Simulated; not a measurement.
Computed results, one entry a study.

```json
{"subject": "F-terminated Sn(111) slab, 1 bilayer: phonons and vibrational spectra", "lattice_ang": [[5.0211, 0.0, 0.0], [-2.5105, 4.3484, 0.0], [0.0, 0.0, 33.4735]], "atoms": [["F", 0.0, 1.0, 0.1999], ["F", 0.3333, 0.6667, 0.333], ["Sn", 0.0, 1.0, 0.2585], ["Sn", 0.3333, 0.6667, 0.2744]], "method": "DFT PBE, scalar-relativistic, plane waves, PAW; PAW set soft_1", "program": "unnamed code", "settings_of_one_run": "cutoff 420 eV, 12×12×1 k-mesh, 3×3×1 q-mesh, Methfessel-Paxton occupations, smearing width 0.2 eV, PAW set soft 1", "cost": "5 runs, 23 min in all on 4 threads of Arm Neoverse V1, shared host (the runs of this entry)", "notes": "Values taken over the cell’s volume include its vacuum. The program’s warnings: eigensolver not converged, phonon interpolation lacks dipole term and symmetry narrowed by fft grid. With no gap, or one that is small against the smearing, the frequencies hang on the k mesh and the smearing, most of all near Kohn anomalies. In a sheet or slab the interpolated bending branch near Γ is rough, since the rotational sum rule isn’t imposed. A semilocal functional can close a gap that the real compound would have, so the metallic treatment may be an artefact of the level. Spin-orbit coupling is left out, which can matter for the heavy elements here. A phonon run warned that its eigensolver left some bands unconverged in a pass. The starting cell was built on a prototype and not taken from a measurement. These are harmonic frequencies at zero temperature: anharmonic shifts, linewidths and thermal expansion are left out.", "results": {"space_group_after_relaxation_within_0p01_a": "P-3m1", "area_per_atom": "5.46 Å²", "electronic_character": "no gap on this mesh", "highest_optical_mode_at_the_zone_centre_no_lo_to_term": "579 cm⁻¹", "lowest_optical_zone_centre_mode": "53.2 cm⁻¹", "lowest_mode_on_the_q_mesh_acoustic_modes_at_gamma_apart": "11.4 cm⁻¹", "highest_frequency_on_the_path_or_at_a_solved_wavevector": "579 cm⁻¹", "zero_point_energy_per_atom": "30.1 meV", "heat_capacity_at_300_k": "22.8 J/(mol atoms K)", "vibrational_entropy_at_300_k": "47.0 J/(mol atoms K)", "imaginary_modes_on_the_3x3x1_q_mesh": "none"}}
```

[Logs are printed without paths, hosts, clocks, repeated set-up lines and the standing remarks that a program may print on its own settings, such as how far it seeks lower states.]

[Hosts, paths, dates, database ids (printed as entryN), source tags and the programs' standing remarks are cut or masked in the printed files.]
